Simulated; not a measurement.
# Alpha-In2S3 ferroelectric layer monolayer in a perpendicular field

Aim: how the alpha-In2S3 ferroelectric layer monolayer screens a field along its normal, and what the field does to its bands. A positive field points along +c.

Main program and level: unnamed code; plane-wave DFT, PBE-D3(BJ), built-in PAW.

### 1. The starting structure

The cell holds 5 atoms: 3 S and 2 In. Its edges and angles: a = 3.940 Å, b = 3.940 Å, c = 44.225 Å, α = 90.0°, β = 90.0°, γ = 120.0°. Vacuum lies along c.

### 2. Relaxing the slab

The starting cell is a guess, so the in-plane lattice and the atoms are relaxed first, with the slab cut off from its images along the normal.

input.yaml reads:

```yaml
crystal:
  lattice:
    - [3.94, 0.0, 0.0]
    - [-1.97, 3.4121400909, 0.0]
    - [0.0, 0.0, 44.2250659216]
  atoms:
    - { symbol: S, position: [0.0, 0.0, 0.4250982923] }
    - { symbol: In, position: [0.3333333333, 0.6666666667, 0.4530998919] }
    - { symbol: S, position: [0.3333333333, 0.6666666667, 0.5089505718] }
    - { symbol: In, position: [0.6666666667, 0.3333333333, 0.5466371936] }
    - { symbol: S, position: [0.0, 0.0, 0.5749017077] }
  periodic: [true, true, false]
kpoints:
  mp_grid: { grid: [12, 12, 1] }
hamiltonian:
  xc: pbe
  dispersion: d3bj
scf:
  occupations: { method: fermi_dirac, width: 0.05 }
  convergence: { dr2_threshold: 1.0e-09 }
relax:
  f_tol: 0.004
  max_steps: 90
  cell: {}
output:
  write_potential: true
  write_density: true
  volumetric_format: npy
```

Command:

```
$ dft run input.yaml --threads 2 --pin off --max-ram 3072MiB --backend cpu --events-out ev --progress --plain --runs-dir out
```

Numbers of over 12 decimals in the logs are rounded to 6 here.

The log of the run:

```text
Warning: relax.cell: scf.convergence.dr2_threshold = 1e-9 eV is looser than the 1.8090195166e-10 eV advised for a relaxation that steers and ends on the stress (1e-10 eV for each atom of the cell: 5, times the square of relax.cell.stress_2d_tol = 0.05 N/m over 16.6 Å (the atoms' height at the walk's start and 5 Å past either face), 3.008e-2 GPa, over a crystal's default 0.05). What an SCF threshold leaves in a stress goes as its square root, and in the free energy as the threshold itself, and one threshold admits the most on a small cell: [figures from the program's tests cut] Set scf.convergence.dr2_threshold to 1.8090195166e-10 eV or tighter. [rest of the remark cut]
Engine: dft, x86_64-unknown-linux-gnu
Pseudopotentials: kind: paw
Pseudopotential: S, paw, valence charge 6, recommended cutoff 420 eV (normal), S.paw
Pseudopotential: In, paw, valence charge 13, recommended cutoff 420 eV (normal), In.paw
Functional definition: PBE
  parameter kappa = 0.804
  parameter beta = 0.066725
  exchange = pbe_x(kappa = kappa, mu = beta*pi^2/3)
  correlation = pbe_c(beta = beta)
Crystal: 5 atoms, lattice volume = 594.554 Å³
Basis set: ecut = 420 eV, 11739 PW (Γ), exchange–correlation on 54×54×600 points (8 copies of the dense FFT grid, shifted against one another)
Bands: 27, of which v1, the nominal top of the filled ones, is band 22 counted from 1 (21 counted from 0)
Symmetry: 6 space group operations
Space group: P3m1 (ITA 156), of the structure as read, at distance tolerance 8.4e-5 Å
k-points: 19 of 144 (time reversal used)
Non-local potential: S, projectors of the file, l = 0: 2, l = 1: 2, l = 2: 2
Non-local potential: In, projectors of the file, l = 0: 2, l = 1: 2, l = 2: 2, l = 3: 2
PAW form: soft (Blöchl's): semilocal exchange-correlation on the pseudo side does not see the compensation charge
PAW one-centre angular grid: S, 110 points (default); XC on 64 Gauss nodes
PAW one-centre angular grid: In, 590 points (default); XC on 64 Gauss nodes
Initial density: superposition of atomic densities (neutral atoms: chi_scale 0, normalization atom), corrected by the library's trained network
Initial wavefunctions: pseudopotential atomic-orbital guess
Functional: x = pbe(κ = 0.804, μ = 0.219515), c = pbe(β = 0.066725)
SCF iter   1: F=—  HF=-13905.623365 eV  |F-HF|=—  |Δ(HF+E_count)|=         —  Δρ=6.07e-4  dr2=1.03e-2  ethr=1.77e-3  ⟨swp⟩=13.3  Hψ=3752  notcnv=0
preconditioner: auto → Resta (q_TF=auto, 1.768 Å⁻¹)  ε∞=1.6  [insulator: Δε(μ)=1.153 eV  Ē_g=12.793 eV  σ=0.050 eV  W_gap=1.00  n_scr=24 (ndim 8)  ℏωp=10.1 eV  f_vac=0.766  D(μ)=0.00/eV (n_scr^D=0)  ε∞_Penn≈1.6  vacuum switching on, ρ_ref=1.2e-2 e/Å³]
SCF iter   2: F=—  HF=-13905.626889 eV  |F-HF|=—  |Δ(HF+E_count)|=   3.52e-3  Δρ=7.08e-4  dr2=3.92e-2  ethr=2.35e-5  ⟨swp⟩=3.5  Hψ=1459  notcnv=0  defer=13
SCF iter   3: F=—  HF=-13905.623442 eV  |F-HF|=—  |Δ(HF+E_count)|=   3.45e-3  Δρ=2.35e-4  dr2=1.84e-3  ethr=2.35e-5  ⟨swp⟩=2.7  Hψ=684  notcnv=0  defer=13
SCF iter   4: F=—  HF=-13905.623627 eV  |F-HF|=—  |Δ(HF+E_count)|=   1.85e-4  Δρ=9.01e-5  dr2=1.29e-4  ethr=4.17e-6  ⟨swp⟩=2.2  Hψ=782  notcnv=0  defer=13
SCF iter   5: F=—  HF=-13905.623731 eV  |F-HF|=—  |Δ(HF+E_count)|=   1.03e-4  Δρ=4.95e-5  dr2=2.84e-5  ethr=2.94e-7  ⟨swp⟩=3.4  Hψ=1012  notcnv=0  defer=13
SCF iter   6: F=—  HF=-13905.623617 eV  |F-HF|=—  |Δ(HF+E_count)|=   1.13e-4  Δρ=2.08e-5  dr2=2.78e-6  ethr=6.46e-8  ⟨swp⟩=2.9  Hψ=883  notcnv=0  defer=13
SCF iter   7: F=—  HF=-13905.623601 eV  |F-HF|=—  |Δ(HF+E_count)|=   1.69e-5  Δρ=6.57e-6  dr2=2.82e-7  ethr=6.31e-9  ⟨swp⟩=3.1  Hψ=1055  notcnv=0  defer=13
SCF iter   8: F=—  HF=-13905.623601 eV  |F-HF|=—  |Δ(HF+E_count)|=   3.36e-7  Δρ=2.07e-6  dr2=4.07e-8  ethr=6.41e-10  ⟨swp⟩=3.0  Hψ=1036  notcnv=0  defer=13
SCF iter   9: F=—  HF=-13905.623601 eV  |F-HF|=—  |Δ(HF+E_count)|=   2.84e-8  Δρ=6.90e-7  dr2=2.83e-9  ethr=9.25e-11  ⟨swp⟩=3.0  Hψ=975  notcnv=0  defer=13
SCF iter  10: F=-13905.623601 eV  HF=-13905.623601 eV  |F-HF|=2.11e-9  |Δ(HF+E_count)|=   2.03e-8  Δρ=2.21e-7  dr2=4.40e-10  ethr=2.27e-12  ⟨swp⟩=11.3  Hψ=4307  notcnv=0
SCF 1 converged in 10 iterations: F = -13905.623601 eV  dr2 = 4.40e-10
  greatest PAW one-centre occupation: 0.985 electrons in one spin orbital (limit 2), on the In atom at site 3 (counted from 0), in its partial waves of l = 2
relax step   1: F+E_penalty+E_count = -13905.62360096 eV  Δ(F+E_penalty+E_count) = +0.000e0 eV  max|allowed force component| = 7.130e-1 eV/Å  Δτ_max = 0.0000 Å  P = -3.097 N/m  Ω = 594.554 Å³  fix = [c, alpha, beta]  reactions: c -0.000 N/m  (10 SCF iters, accepted)
Crystal: 5 atoms, lattice volume = 584.969 Å³
Basis set: ecut = 420 eV, 11595 PW (Γ), exchange–correlation on 54×54×600 points (8 copies of the dense FFT grid, shifted against one another)
Initial density: handed on by an earlier stage of this run
Initial wavefunctions: those handed on with the density
iter 1 solved again at ethr=2.77e-4 eV; its pass at ethr=3.10e-3 eV (dr2=1.22e-1 eV) is discarded
SCF iter   1: F=—  HF=-13905.743602 eV  |F-HF|=—  |Δ(HF+E_count)|=         —  Δρ=3.99e-3  dr2=1.23e-1  ethr=2.77e-4  ⟨swp⟩=2.4  Hψ=4462  notcnv=0
preconditioner: auto → Resta (q_TF=auto, 1.773 Å⁻¹)  ε∞=1.6  [insulator: Δε(μ)=1.264 eV  Ē_g=13.121 eV  σ=0.050 eV  W_gap=1.00  n_scr=24 (ndim 8)  ℏωp=10.2 eV  f_vac=0.775  D(μ)=0.00/eV (n_scr^D=0)  ε∞_Penn≈1.6  vacuum switching on, ρ_ref=1.2e-2 e/Å³]
SCF iter   2: F=—  HF=-13905.744379 eV  |F-HF|=—  |Δ(HF+E_count)|=   7.77e-4  Δρ=2.30e-3  dr2=2.36e-1  ethr=2.77e-4  ⟨swp⟩=6.0  Hψ=1477  notcnv=0  defer=8
SCF iter   3: F=—  HF=-13905.726429 eV  |F-HF|=—  |Δ(HF+E_count)|=   1.80e-2  Δρ=1.72e-3  dr2=5.56e-2  ethr=2.77e-4  ⟨swp⟩=5.2  Hψ=1112  notcnv=0  defer=12
SCF iter   4: F=—  HF=-13905.720859 eV  |F-HF|=—  |Δ(HF+E_count)|=   5.57e-3  Δρ=8.23e-4  dr2=8.75e-3  ethr=1.26e-4  ⟨swp⟩=2.9  Hψ=781  notcnv=0  defer=12
SCF iter   5: F=—  HF=-13905.720118 eV  |F-HF|=—  |Δ(HF+E_count)|=   7.42e-4  Δρ=1.89e-4  dr2=2.69e-4  ethr=1.99e-5  ⟨swp⟩=2.5  Hψ=739  notcnv=0  defer=12
SCF iter   6: F=—  HF=-13905.720195 eV  |F-HF|=—  |Δ(HF+E_count)|=   7.68e-5  Δρ=8.12e-5  dr2=3.24e-5  ethr=6.12e-7  ⟨swp⟩=3.1  Hψ=1051  notcnv=0  defer=12
SCF iter   7: F=—  HF=-13905.720127 eV  |F-HF|=—  |Δ(HF+E_count)|=   6.74e-5  Δρ=2.73e-5  dr2=5.60e-6  ethr=7.36e-8  ⟨swp⟩=3.3  Hψ=1081  notcnv=0  defer=12
SCF iter   8: F=—  HF=-13905.720126 eV  |F-HF|=—  |Δ(HF+E_count)|=   1.20e-6  Δρ=7.71e-6  dr2=1.01e-6  ethr=1.27e-8  ⟨swp⟩=3.3  Hψ=1037  notcnv=0  defer=12
[...]
SCF iter   3: F=—  HF=-13905.738468 eV  |F-HF|=—  |Δ(HF+E_count)|=   5.22e-3  Δρ=6.79e-4  dr2=4.37e-3  ethr=5.28e-5  ⟨swp⟩=3.3  Hψ=853  notcnv=0  defer=15
SCF iter   4: F=—  HF=-13905.738061 eV  |F-HF|=—  |Δ(HF+E_count)|=   4.07e-4  Δρ=2.09e-4  dr2=3.05e-4  ethr=9.94e-6  ⟨swp⟩=2.4  Hψ=834  notcnv=0  defer=15
SCF iter   5: F=—  HF=-13905.738044 eV  |F-HF|=—  |Δ(HF+E_count)|=   1.66e-5  Δρ=5.11e-5  dr2=1.14e-5  ethr=6.94e-7  ⟨swp⟩=2.8  Hψ=872  notcnv=0  defer=15
SCF iter   6: F=—  HF=-13905.737925 eV  |F-HF|=—  |Δ(HF+E_count)|=   1.19e-4  Δρ=1.80e-5  dr2=1.99e-6  ethr=2.59e-8  ⟨swp⟩=3.3  Hψ=1078  notcnv=0  defer=15
SCF iter   7: F=—  HF=-13905.737906 eV  |F-HF|=—  |Δ(HF+E_count)|=   1.88e-5  Δρ=8.95e-6  dr2=8.98e-7  ethr=4.52e-9  ⟨swp⟩=3.2  Hψ=1084  notcnv=0  defer=15
SCF iter   8: F=—  HF=-13905.737906 eV  |F-HF|=—  |Δ(HF+E_count)|=   5.63e-8  Δρ=3.28e-6  dr2=1.13e-7  ethr=2.04e-9  ⟨swp⟩=2.9  Hψ=893  notcnv=0  defer=15
SCF iter   9: F=—  HF=-13905.737906 eV  |F-HF|=—  |Δ(HF+E_count)|=  1.27e-10  Δρ=1.04e-6  dr2=5.07e-9  ethr=2.56e-10  ⟨swp⟩=3.3  Hψ=1046  notcnv=0  defer=15
SCF iter  10: F=-13905.737906 eV  HF=-13905.737906 eV  |F-HF|=3.82e-10  |Δ(HF+E_count)|=   4.38e-9  Δρ=3.07e-7  dr2=4.20e-10  ethr=2.27e-12  ⟨swp⟩=11.6  Hψ=4427  notcnv=0
SCF 3 converged in 10 iterations: F = -13905.737906 eV  dr2 = 4.20e-10
relax step   3: F+E_penalty+E_count = -13905.73790617 eV  Δ(F+E_penalty+E_count) = -1.780e-2 eV  max|allowed force component| = 1.277e-1 eV/Å  Δτ_max = 0.0665 Å  P = -0.284 N/m  Ω = 580.701 Å³  energy of the carried Pulay correction = +5.485e-4 eV  fix = [c, alpha, beta]  reactions: c -0.000 N/m  (10 SCF iters, accepted)
[...]
relax step   4: F+E_penalty+E_count = -13905.73933018 eV  Δ(F+E_penalty+E_count) = -1.424e-3 eV  max|allowed force component| = 4.642e-2 eV/Å  Δτ_max = 0.0081 Å  P = -0.129 N/m  Ω = 578.371 Å³  energy of the carried Pulay correction = +6.421e-4 eV  fix = [c, alpha, beta]  reactions: c -0.000 N/m  (9 SCF iters, accepted)
[...]
relax step   5: F+E_penalty+E_count = -13905.73962542 eV  Δ(F+E_penalty+E_count) = -2.952e-4 eV  max|allowed force component| = 3.379e-3 eV/Å  Δτ_max = 0.0031 Å  P = -0.011 N/m  Ω = 577.048 Å³  energy of the carried Pulay correction = +6.954e-4 eV  fix = [c, alpha, beta]  reactions: c -0.000 N/m  (8 SCF iters, accepted)
Initial wavefunctions: pseudopotential atomic-orbital guess (no wavefunctions were taken with the density)
iter 1 solved again at ethr=2.06e-7 eV; its pass at ethr=3.10e-3 eV (dr2=9.07e-5 eV) is discarded
SCF iter   1: F=—  HF=-13905.739023 eV  |F-HF|=—  |Δ(HF+E_count)|=         —  Δρ=2.03e-5  dr2=4.10e-7  ethr=2.06e-7  ⟨swp⟩=5.5  Hψ=6371  notcnv=0
preconditioner: auto → Resta (q_TF=auto, 1.777 Å⁻¹)  ε∞=1.6  [insulator: Δε(μ)=1.228 eV  Ē_g=13.052 eV  σ=0.050 eV  W_gap=1.00  n_scr=24 (ndim 8)  ℏωp=10.3 eV  f_vac=0.770  D(μ)=0.00/eV (n_scr^D=0)  ε∞_Penn≈1.6  vacuum switching on, ρ_ref=1.2e-2 e/Å³]
SCF iter   2: F=—  HF=-13905.738887 eV  |F-HF|=—  |Δ(HF+E_count)|=   1.36e-4  Δρ=9.39e-6  dr2=8.42e-8  ethr=9.32e-10  ⟨swp⟩=3.4  Hψ=1402  notcnv=0
SCF iter   3: F=—  HF=-13905.738887 eV  |F-HF|=—  |Δ(HF+E_count)|=   1.22e-7  Δρ=1.81e-6  dr2=4.67e-9  ethr=1.91e-10  ⟨swp⟩=2.7  Hψ=1057  notcnv=0
SCF iter   4: F=—  HF=-13905.738887 eV  |F-HF|=—  |Δ(HF+E_count)|=   5.34e-9  Δρ=3.47e-7  dr2=1.73e-9  ethr=2.27e-12  ⟨swp⟩=18.6  Hψ=5167  notcnv=0
SCF iter   5: F=—  HF=-13905.738887 eV  |F-HF|=—  |Δ(HF+E_count)|=  6.73e-11  Δρ=1.64e-7  dr2=1.74e-9  ethr=2.27e-12  ⟨swp⟩=9.5  Hψ=3362  notcnv=0
SCF iter   6: F=-13905.738887 eV  HF=-13905.738887 eV  |F-HF|=0.00e0  |Δ(HF+E_count)|=  1.40e-10  Δρ=7.42e-8  dr2=6.51e-11  ethr=2.27e-12  ⟨swp⟩=7.4  Hψ=3167  notcnv=0
SCF 6 converged in 6 iterations: F = -13905.738887 eV  dr2 = 6.51e-11
relax step   6: F+E_penalty+E_count = -13905.73888725 eV  Δ(F+E_penalty+E_count) = +7.382e-4 eV  max|allowed force component| = 3.353e-3 eV/Å  Δτ_max = 0.0000 Å  P = -0.009 N/m  Ω = 577.048 Å³  fix = [c, alpha, beta]  reactions: c -0.000 N/m  stress off target by 9.28e-3 N/m on what of the cell is left free  SCF on the basis re-selected at this cell (its energy is not comparable with the rows above)  (6 SCF iters)
basis re-selected at this cell: Δ(F+E_penalty+E_count) = +7.382e-4 eV, ΔP = +0.002 N/m vs the last step (what re-selecting the basis moved, of the pressure what is left beyond the Pulay correction that the steps carried, after the strain that the cell walked since its last selection, with what the two solves' SCF thresholds leave and, on support functions, any second-order correction that the steps lacked; it is no m [...]
WARN: The output density's exchange-correlation potential varies sharply where the density is thin. Do not read a vacuum level from v_tot or v_xc, or from such a field of the output density. On a cell that repeats whose density bears no net charge and no dipole along the vacuum's axis use v_es (v_loc + v_h of the components); under efield.dipole_correction with no amplitude use v_es + v_field, which holds any externa [...]
SCF converged after 6 iterations
Free energy (F): -13905.738887 eV
Harris-Foulkes:  -13905.738887 eV  (|F-HF|=0.00e0)
Internal energy: -13905.738887 eV  (E = F + TS)
E sigma→0 (E₀):  -13905.738887 eV
Entropy (-TS):   -0.000000 eV (-0.000 meV/atom)
Fermi energy:    -5.614854 eV
--- Per-component energies (eV) ---
  E_band       = -669.182662
  E_kinetic    = 805.654201
  E_local      = -115316.898831  (includes V_loc(G=0)·N_el)
  E_nonlocal   = 823.256361
  E_hartree    = 57052.891759
  E_xc         = -719.467394
  E_vxc        = -457.896535  (∫ρ·V_xc dr)
  E_paw        = -10115.746800  (= ΣΔE_a)
  E_vpaw       = -629.082428  (= ΣTr[D̂ρ^β])
  E_aug_tail   = 0.000057  (compensation charges beyond the density's cutoff)
  E_ewald      = 53565.748843
  E_disp       = -1.177085  (pairwise vdW)
  E_smearing   = -0.000000  (= −TS)
  E_closure    = -0.000000  (closes the sum)
  Σ components = -13905.738887   (vs F -13905.738887, Δ=0.00e0)
--- Forces (eV/Å), atoms counted from 1 ---
  atom   1  S     -0.00000000    -0.00000000    -0.00027626
  atom   2  In     0.00000000     0.00000000    -0.00113252
  atom   3  S      0.00000000    -0.00000000     0.00335347
  atom   4  In     0.00000000    -0.00000000    -0.00225086
  atom   5  S      0.00000000     0.00000000     0.00030678
  max |Σ_I F_I| component: 6.22e-7 eV/Å
--- 2D stress c σ (N/m, compression-positive) ---
       -0.009277       0.000000       0.000000
        0.000000      -0.009277      -0.000000
        0.000000      -0.000000      -0.000000
  P = ½ c Tr σ = -0.0093 N/m
--- Band table (eV; the first three rows and the last of 19) ---
  k-point 0: bands = [... 18 lower, -6.7270, -6.7270, -6.3420, -6.3420, -5.0722, -3.5209, -2.0313, -1.1488, ... 1 higher]
  k-point 1: bands = [... 18 lower, -6.9266, -6.8650, -6.5661, -6.3115, -4.7672, -3.2402, -1.7536, -1.3521, ... 1 higher]
  k-point 2: bands = [... 18 lower, -7.2612, -7.1564, -6.8140, -6.3006, -4.2441, -2.8989, -1.9752, -1.1379, ... 1 higher]
  k-point 18: bands = [... 18 lower, -8.4584, -8.3789, -7.6954, -6.5142, -3.4256, -3.2289, -1.8431, -0.9831, ... 1 higher]
  the weakly bound empty levels are not read free of the cell's end (no_gap_told)
--- Relaxed structure (5 steps of the walk, 5 accepted, 1 SCFs on fresh bases) ---
  F+E_penalty+E_count = -13905.73888725 eV   max|allowed force component| = 3.353e-3 eV/Å   (the final SCF, on the basis selected at the relaxed cell)
  cell:  # Å, volume = 577.0476 Å³
    - [3.881560, 0.0, 0]
    - [-1.940780, 3.361529, 0]
    - [0, 0, 44.2250659216]
  atoms:
    - { symbol: S, position: [-1.1079323973785184e-17, -3.3306690739077814e-17, 0.428086] }
    - { symbol: In, position: [0.333333, 0.666667, 0.454351] }
    - { symbol: S, position: [0.333333, 0.666667, 0.508501] }
    - { symbol: In, position: [0.666667, 0.333333, 0.545097] }
    - { symbol: S, position: [-1.7606132917650004e-17, -3.3306690739077814e-17, 0.572652] }
```

Wall time 55 s (2 threads of Intel Xeon 6975P-C (Granite Rapids), shared host); peak memory 0.85 GiB.

Relaxation path:

```
step  energy less that of the first step (eV)  largest force component (eV/Å)  volume (Å³)
   1                                   0.0000                          0.7130       594.55
   2                                  -0.0965                          0.3586       584.97
   3                                  -0.1143                          0.1277       580.70
   4                                  -0.1157                          0.0464       578.37
   5                                  -0.1160                          0.0034       577.05
  6*                                  -0.1153                          0.0034       577.05
```

Relaxation steps marked * repeat the geometry before them on a plane-wave basis chosen anew for their cell, so energy and pressure can jump there.

Forces are held to the 6 operations that the run works with; a distortion that breaks them can't arise in this run.

```
cell as run  before  after  change
      a (Å)   3.940  3.882  -1.5 %
      b (Å)   3.940  3.882  -1.5 %
```

The atoms that moved most (Å, along periodic axes as changes of fractional coordinates times the final cell, across vacuum about the mean position):

```
atom     dx     dy      dz  length
  S1  0.000  0.000   0.132   0.132
  S5  0.000  0.000  -0.099   0.099
 In4  0.000  0.000  -0.068   0.068
 In2  0.000  0.000   0.055   0.055
  S3  0.000  0.000  -0.020   0.020
```

The relaxed structure:

```cif
data_structure
_symmetry_space_group_name_H-M 'P 1'
_symmetry_Int_Tables_number 1
_cell_length_a 3.8816
_cell_length_b 3.8816
_cell_length_c 44.2251
_cell_angle_alpha 90.000
_cell_angle_beta 90.000
_cell_angle_gamma 120.000
_cell_volume 577.05
loop_
_atom_site_label
_atom_site_type_symbol
_atom_site_fract_x
_atom_site_fract_y
_atom_site_fract_z
_atom_site_occupancy
S1 S 0.00000 0.00000 0.42809 1
In2 In 0.33333 0.66667 0.45435 1
S3 S 0.33333 0.66667 0.50850 1
In4 In 0.66667 0.33333 0.54510 1
S5 S 0.00000 0.00000 0.57265 1
```

The lattice constant a goes from 3.940 to 3.882 Å.

[end of part 1 of 2]

[Logs are printed without paths, hosts, clocks, repeated set-up lines and the standing remarks that a program may print on its own settings, such as how far it seeks lower states.]

[Hosts, paths, dates, database ids (printed as entryN), source tags and the programs' standing remarks are cut or masked in the printed files.]

[Maps of the electrostatic potential energy from the program leave out the sawtooth potential of an applied field or a dipole correction, so their vacuum need not be flat; planar profiles and work functions include it.]
